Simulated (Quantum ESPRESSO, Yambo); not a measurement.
An input for Yambo 5.3.0 (SnS2 (1T monolayer)):

```
optics
bss
bse
em1s
dipoles
rim_cut
rim_w
RandQpts= 3000000
RandGvec= 100 RL
CUTGeo= "slab z"
RandGvecW= 9 RL
Chimod= "HARTREE"
BSKmod= "SEX"
BSEmod= "resonant"
BSSmod= "h"
BSENGexx= 20 Ry
BSENGBlk= 4 Ry
% BSEQptR
 1 | 1 |
%
% BSEBands
 13 | 21 |
%
% BEnRange
 0 | 8 | eV
%
% BDmRange
 0.1 | 0.1 | eV
%
BEnSteps= 161
% BLongDir
 1 | 0 | 0 |
%
% BndsRnXs
 5 | 38 |
%
NGsBlkXs= 4 Ry
% LongDrXs
 1 | 1 | 0 |
%
% KfnQP_E
 1.603 | 1.0 | 1.0 |
%
BSHayTrs= -0.02
FFTGvecs= 38 Ry
```

```sh
OMP_NUM_THREADS=2 mpirun -n 4 yambo -F bse14.in -J bse14,bse12_W -C bse14 > bse14.log
```

The stored states that it reads are on a 21×21×1 mesh. The cell holds 3 atoms: 1 Sn and 2 S. Cell: a = 3.705 Å, b = 3.705 Å, c = 15.000 Å, α = 90.0°, β = 90.0°, γ = 120.0°. Vacuum lies along c.

Question: How long will it take on 4 MPI ranks of Intel Xeon 6975P-C (Granite Rapids), shared host, and how much memory?

It took 1.8 min; on shared hardware allow 55 s to 3.7 min. Peak host memory was 3.0 GiB.

The kernel grows as the square of the matrix size, and full diagonalisation as its cube.

[Paths, hosts, dates, memory and timing lines, banners, echoed tables and standing remarks are left out of the program output.]

[Logs are printed without paths, hosts, clocks, repeated set-up lines and the standing remarks that a program may print on its own settings, such as how far it seeks lower states.]

[Runs of the session that timed out or met a known fault of the program may be left out.]

[Hosts, paths, dates, database ids (printed as entryN), source tags and the programs' standing remarks are cut or masked in the printed files.]

[This study's Quantum ESPRESSO runs used version 7.5.]
